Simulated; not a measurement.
**FeSe2 (1T sheet): how robust is the cRPA U?**

Wanted: the sensitivity and cost of U and J for FeSe2 (1T sheet).

Method: constrained RPA on PBE, plane waves, PAW.

This is a report of a sequence of runs, with most program output left out.

## (1) Starting point

The cell holds 3 atoms: 1 Fe and 2 Se. Its edges and angles: a = 3.345 Å, b = 3.345 Å, c = 29.711 Å, α = 90.0°, β = 90.0°, γ = 120.0°. Vacuum lies along c.

The structure was relaxed with PBE. The structure was generated from a model, not taken from a measurement. The runs that relaxed it are not among those shown. The program's search for lower electronic states was switched off, so nothing shows that the state found is the lowest. The default PAW set here is soft_2. Its files were made with PBE. The Coulomb interaction is cut off across the vacuum.

## (2) Base: Fe t2g + anion p, bands v8 to c1, 6×6×1 mesh, medium accuracy

Constrained RPA screens the interaction with every transition except those inside the target bands, which a later many-body model would treat itself.

input.yaml

```yaml
crystal:
  lattice:
    - [0.0, -2.36524439, 2.36524439]
    - [2.36524439, 0.0, -2.36524439]
    - [17.15388013, 17.15388013, 17.15388013]
  atoms:
    - { symbol: Fe, position: [0.0, 0.0, 0.318997104] }
    - { symbol: Se, position: [0.3333333333, 0.6666666667, 0.3660360886] }
    - { symbol: Se, position: [0.6666666667, 0.3333333333, 0.2719581195] }
  periodic: [true, true, false]
kpoints:
  mp_grid: { grid: [12, 12, 1] }
hamiltonian:
  xc: pbe
scf:
  occupations: { method: gaussian, width: 0.08 }
  n_extra_bands: 19
  max_iter: 150
  lower_state_search: "off"
output:
  crpa:
    kmesh: [6, 6, 1]
    target_bands: [v8, c1]
    projections:
      - { species: Fe, l: d, shell: 3, orbitals: [dxz, dyz, dxy] }
      - { species: Se, l: p, shell: 4 }
  local_orbitals:
    kmesh: [12, 12, 1]
    orbitals:
      - { species: Fe, l: d, shell: 3, orbitals: [dxz, dyz, dxy] }
      - { species: Se, l: p, shell: 4 }
    window: { bands: [v8, c1] }
    seedname: lo
```

Started as:

```
$ dft run input.yaml --threads 8 --pin off --max-ram 14745MiB --backend cpu --events-out ev --progress --plain --runs-dir out
```

It took 4.6 min on 8 threads of Arm Neoverse V2, shared host; peak memory 2.8 GiB.

Numbers from this step:

* U: 3.824 eV
* U prime (inter-orbital): 2.662 eV
* J: 0.5709 eV
* bare V: 21.34 eV
* bare J: 0.7757 eV
* stated bound on U: 0.006744 eV
* U over bare V: 0.1791
* electrons in the window: 16.00
* head of the constrained inverse dielectric matrix: 0.5586
* least eigenvalue of the projection's overlap: 0.2750
* target functions: 9
* bands in the sums: 50
* r.m.s. miss of the model bands: 0.002103 eV
* width of the target bands: 6.902 eV
* weight of the projected orbitals in the window: 0.9565

On the Fe t2g shell, screening brings the on-site interaction from 21.3 eV down to U = 3.82 eV.

## (3) Changed: 3×3×1 mesh

Edit input.yaml of step 2 so:

```diff
@@ -21,3 +21,3 @@
   crpa:
-    kmesh: [6, 6, 1]
+    kmesh: [3, 3, 1]
     target_bands: [v8, c1]
@@ -26,8 +26 @@
       - { species: Se, l: p, shell: 4 }
-  local_orbitals:
-    kmesh: [12, 12, 1]
-    orbitals:
-      - { species: Fe, l: d, shell: 3, orbitals: [dxz, dyz, dxy] }
-      - { species: Se, l: p, shell: 4 }
-    window: { bands: [v8, c1] }
-    seedname: lo
```

Run time: 44 s. Hardware: 8 threads; peak memory 2.6 GiB.

This step gave:

| Item | Value |
| --- | --- |
| U | 4.083 eV |
| U prime (inter-orbital) | 2.913 eV |
| J | 0.5753 eV |
| bare V | 21.42 eV |
| bare J | 0.7768 eV |
| stated bound on U | 0.007465 eV |
| U over bare V | 0.1906 |
| electrons in the window | 16.00 |
| head of the constrained inverse dielectric matrix | 0.5688 |
| least eigenvalue of the projection's overlap | 0.2750 |
| target functions | 9 |
| bands in the sums | 50 |
| width of the target bands | 6.902 eV |
| weight of the projected orbitals in the window | 0.9565 |

On the Fe t2g shell, screening brings the on-site interaction from 21.4 eV down to U = 4.08 eV.

## (4) Changed: accuracy high

Edit input.yaml of step 3 so:

```diff
@@ -21,3 +21,3 @@
   crpa:
-    kmesh: [3, 3, 1]
+    kmesh: [6, 6, 1]
     target_bands: [v8, c1]
@@ -26 +26,2 @@
       - { species: Se, l: p, shell: 4 }
+    accuracy: high
```

The job ended after 6.5 min (8 threads; peak memory 2.9 GiB; 49 min of CPU time).

This step gave:

```yaml
u: 3.824 eV
u_prime_inter_orbital: 2.662 eV
j: 0.5710 eV
bare_v: 21.34 eV
bare_j: 0.7757 eV
stated_bound_on_u: 8.98e-4 eV
u_over_bare_v: 0.1792
electrons_in_the_window: 16.00
head_of_the_constrained_inverse_dielectric_matrix: 0.5586
least_eigenvalue_of_the_projection_s_overlap: 0.2750
target_functions: 9
bands_in_the_sums: 50
width_of_the_target_bands: 6.902 eV
weight_of_the_projected_orbitals_in_the_window: 0.9565
```

On the Fe t2g shell, screening brings the on-site interaction from 21.3 eV down to U = 3.82 eV.

## (5) Changed: smooth pair densities

Edit input.yaml of step 4 so:

```diff
@@ -26,2 +26,2 @@
       - { species: Se, l: p, shell: 4 }
-    accuracy: high
+    pair_densities: pseudo
```

The job ended after 3.9 min (8 threads; peak memory 2.6 GiB; 30 min of CPU time).

This step gave:

| Quantity | Value |
| --- | --- |
| U | 3.875 eV |
| U prime (inter-orbital) | 2.650 eV |
| J | 0.6015 eV |
| bare V | 21.34 eV |
| bare J | 0.7757 eV |
| stated bound on U | 0.007901 eV |
| U over bare V | 0.1815 |
| electrons in the window | 16.00 |
| head of the constrained inverse dielectric matrix | 0.5588 |
| least eigenvalue of the projection's overlap | 0.2750 |
| target functions | 9 |
| bands in the sums | 50 |
| width of the target bands | 6.902 eV |
| weight of the projected orbitals in the window | 0.9565 |

On the Fe t2g shell, screening brings the on-site interaction from 21.3 eV down to U = 3.87 eV.

## (6) Changed: a keyword of another program

Edit input.yaml of step 5 so:

```diff
@@ -26,2 +26,2 @@
       - { species: Se, l: p, shell: 4 }
-    pair_densities: pseudo
+    NCRPA_BANDS: 1
```

Run time: 0.02 s. Hardware: 8 threads; peak memory 0.023 GiB.

The input was rejected at the start.

The program's message: “Error: YAML parse error: error: line 27 column 5: unknown field `NCRPA_BANDS`, expected one of accuracy, bounded_pairs, pair_densities, n_empty_bands, n_guard_bands, ecut_chi, kmesh, target_bands, pro …”

The fault put into this input: a keyword of another program.

## (7) Changed: strain +3%

The cell differs from the one that the last finished run ended in (a 3.345 → 3.445 Å, b 3.345 → 3.445 Å).

Edit input.yaml of step 6 so:

```diff
@@ -2,4 +2,4 @@
   lattice:
-    - [0.0, -2.36524439, 2.36524439]
-    - [2.36524439, 0.0, -2.36524439]
+    - [0.0, -2.4362017217, 2.4362017217]
+    - [2.4362017217, 0.0, -2.4362017217]
     - [17.15388013, 17.15388013, 17.15388013]
@@ -26,2 +26,8 @@
       - { species: Se, l: p, shell: 4 }
-    NCRPA_BANDS: 1
+  local_orbitals:
+    kmesh: [12, 12, 1]
+    orbitals:
+      - { species: Fe, l: d, shell: 3, orbitals: [dxz, dyz, dxy] }
+      - { species: Se, l: p, shell: 4 }
+    window: { bands: [v8, c1] }
+    seedname: lo
```

It took 5.2 min on 8 threads; peak memory 2.9 GiB.

Numbers from this step:

```
U                                                 : 3.738 eV
U prime (inter-orbital)                           : 2.572 eV
J                                                 : 0.5732 eV
bare V                                            : 21.45 eV
bare J                                            : 0.7814 eV
stated bound on U                                 : 0.005826 eV
U over bare V                                     : 0.1743
electrons in the window                           : 16
head of the constrained inverse dielectric matrix : 0.5524
least eigenvalue of the projection's overlap      : 0.2931
target functions                                  : 9
bands in the sums                                 : 50
r.m.s. miss of the model bands                    : 0.001617 eV
width of the target bands                         : 6.255 eV
weight of the projected orbitals in the window    : 0.9575
```

On the Fe t2g shell, screening brings the on-site interaction from 21.4 eV down to U = 3.74 eV.

## (8) Changed: potentials

Edit input.yaml of step 7 so:

```diff
@@ -2,4 +2,4 @@
   lattice:
-    - [0.0, -2.4362017217, 2.4362017217]
-    - [2.4362017217, 0.0, -2.4362017217]
+    - [0.0, -2.36524439, 2.36524439]
+    - [2.36524439, 0.0, -2.36524439]
     - [17.15388013, 17.15388013, 17.15388013]
@@ -14,2 +14,3 @@
   xc: pbe
+  pseudopotentials: { kind: paw, source: dft }
 scf:
@@ -26,8 +27 @@
       - { species: Se, l: p, shell: 4 }
-  local_orbitals:
-    kmesh: [12, 12, 1]
-    orbitals:
-      - { species: Fe, l: d, shell: 3, orbitals: [dxz, dyz, dxy] }
-      - { species: Se, l: p, shell: 4 }
-    window: { bands: [v8, c1] }
-    seedname: lo
```

The job ended after 13 min (8 threads; peak memory 6.1 GiB).

Numbers from this step:

```
U                                                 : 3.821 eV
U prime (inter-orbital)                           : 2.661 eV
J                                                 : 0.5704 eV
bare V                                            : 21.37 eV
bare J                                            : 0.7776 eV
stated bound on U                                 : 0.006412 eV
U over bare V                                     : 0.1788
electrons in the window                           : 16.00
head of the constrained inverse dielectric matrix : 0.5582
least eigenvalue of the projection's overlap      : 0.2994
target functions                                  : 9
bands in the sums                                 : 50
width of the target bands                         : 6.901 eV
weight of the projected orbitals in the window    : 0.9555
```

On the Fe t2g shell, screening brings the on-site interaction from 21.4 eV down to U = 3.82 eV.

## (9) Side by side

Times are wall times on 8 threads of Arm Neoverse V2, shared host, good to a factor of about two.

| run | bare V (eV) | U (eV) | J (eV) | bound on U (eV) | width (eV) | time |
| --- | --- | --- | --- | --- | --- | --- |
| target window | 21.34 | 3.824 | 0.571 | 0.0067 | 6.90 | 4.6 min |
| 3×3×1 mesh | 21.42 | 4.083 | 0.575 | 0.0075 | 6.90 | 44 s |
| accuracy high | 21.34 | 3.824 | 0.571 | 0.0009 | 6.90 | 6.5 min |
| smooth pair densities | 21.34 | 3.875 | 0.602 | 0.0079 | 6.90 | 3.9 min |
| strain +3% | 21.45 | 3.738 | 0.573 | 0.0058 | 6.25 | 5.2 min |
| potentials | 21.37 | 3.821 | 0.570 | 0.0064 | 6.90 | 13 min |

## (10) Results

```yaml
target_window: U 3.82 eV, J 0.57 eV
3x3x1_mesh: U 4.08 eV, J 0.58 eV
accuracy_high: U 3.82 eV, J 0.57 eV
smooth_pair_densities: U 3.87 eV, J 0.60 eV
strain_plus_3: U 3.74 eV, J 0.57 eV
potentials: U 3.82 eV, J 0.57 eV
```

3×3×1 mesh moves U by +0.26 eV at 0.16 times the time. Accuracy high moves U by +0.0005 eV (within the solver's bounds, for the mean over orbitals). Smooth pair densities moves U by +0.05 eV. Strain +3% moves U by −0.09 eV. Potentials moves U by −0.002 eV (within the solver's bounds, for the mean over orbitals) at 2.9 times the time. The printed bound covers the solver alone, not the mesh, and no denser mesh than the base was run. The parent state is non-magnetic and the interaction static (zero frequency); U depends on the window and the orbitals, so it belongs to this model alone. A window that holds the anion p bands defines a model with explicit ligands; its U belongs to that model and is not the U of DFT+U.

[Paths, hosts, dates, memory and timing lines, banners, echoed tables and standing remarks are left out of the program output.]

[Logs are printed without paths, hosts, clocks, repeated set-up lines and the standing remarks that a program may print on its own settings, such as how far it seeks lower states.]

[Runs of the session that timed out or met a known fault of the program may be left out.]

[Hosts, paths, dates, database ids (printed as entryN), source tags and the programs' standing remarks are cut or masked in the printed files.]
